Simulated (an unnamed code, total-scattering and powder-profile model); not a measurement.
## A powder scan of AsC2N

Simulated profile: kinematic lines, pseudo-Voigt shape with a Gaussian part from the instrument and a Lorentzian part 0.9λ/(D cos θ) + 4ε tan θ from the sample; no absorption or asymmetry.

Set-up: Cu Kα1+Kα2 X-rays, λ = 1.5406 Å (Kα1); 5° to 120° in steps of 0.013°; instrument width H² = U tan²θ + V tan θ + W with U = 0.0226, V = -0.00443, W = 0.00492 deg²; strongest peak 3000 counts, Poisson noise, background 5 % of it at low angle. The phase is pure AsC2N. A made-up structure: cell and coordinates come from a PBE relaxation of a made-up starting structure. Peaks picked from the smoothed scan:

| 2θ (°) | height | FWHM (°) |
| --- | --- | --- |
| 10.853 | 43.8 | 0.353 |
| 21.795 | 100.0 | 0.375 |
| 33.764 | 40.9 | 0.373 |
| 35.551 | 59.9 | 0.423 |
| 40.549 | 45.1 | 0.427 |
| 44.412 | 10.3 | 0.452 |
| 47.863 | 22.6 | 0.438 |
| 56.956 | 13.3 | 0.534 |
| 60.341 | 9.2 | 0.538 |
| 61.562 | 4.3 | 0.422 |
| 64.971 | 13.7 | 0.530 |
| 67.323 | 6.4 | 0.521 |
| 69.076 | 2.4 | 0.368 |
| 70.923 | 4.2 | 0.790 |
| 71.987 | 5.4 | 0.549 |
| 75.265 | 4.7 | 0.561 |
| 77.972 | 6.7 | 0.680 |
| 79.097 | 4.2 | 0.536 |
| 80.458 | 3.7 | 0.529 |
| 87.705 | 3.1 | 0.895 |
| 92.604 | 2.3 | 0.674 |
| 97.038 | 2.0 | 0.650 |
| 98.623 | 3.3 | 0.756 |
| 101.356 | 3.5 | 1.734 |
| 104.527 | 3.3 | 0.917 |
| 108.359 | 3.1 | 1.100 |
| 109.817 | 3.0 | 0.616 |
| 117.798 | 2.5 | 0.960 |

Picked widths are read at half the prominence, so those of peaks with close neighbours or at the end of the range are artefacts. Each line has a Kα2 partner, which isn't picked apart here.

**Task.** Index the well-separated peaks and refine the cell.

On hexagonal axes (1/d² = 4(h² + hk + k²)/(3a²) + l²/c²) the peaks free of neighbours at other d are 10.853° = 001, 21.795° = 002, 35.551° = 101, 40.549° = 102, 44.412° = 004, 47.863° = 103, 64.971° = 112, 67.323° = 105, 69.076° = 006, 75.265° = 202, 92.604° = 107, 104.527° = 212, 117.798° = 214. Least squares on the picked positions gives a = 3.0639 Å, c = 8.1485 Å, r.m.s. 0.0304° in 2θ. The other picked peaks are weak, overlap or lie at the end of the range, and are left out of the fit. Where Kα1 and Kα2 aren't resolved the maximum lies above the Kα1 position, which biases the cell low.

The simulation used a = 3.0662 Å, c = 8.1564 Å in P6/mmm, with crystallites of 25 nm and microstrain 0.0005; 38 lines above 0.2 % of the strongest lie in the range and 28 maxima were picked. The fitted edges miss the true ones by up to 0.0079 Å.

In the true structure no condition holds for general hkl: the lattice is primitive. The space group sets no further condition on zones or rows. Absences alone leave P3, P-3, P312, P321, P3m1, P31m, P-31m, P-3m1, P6, P-6, P6/m, P622, P6mm, P-6m2, P-62m and P6/mmm; intensities must choose among them.

Cost of the run (unnamed code, cell relaxation, PBE, AsC2N, 4 atoms, k-mesh 10×10×4, cutoff 420 eV): 9.3 s of wall time on 4 threads of Arm Neoverse V2, shared host.

[A formula made up here can match a known compound.]
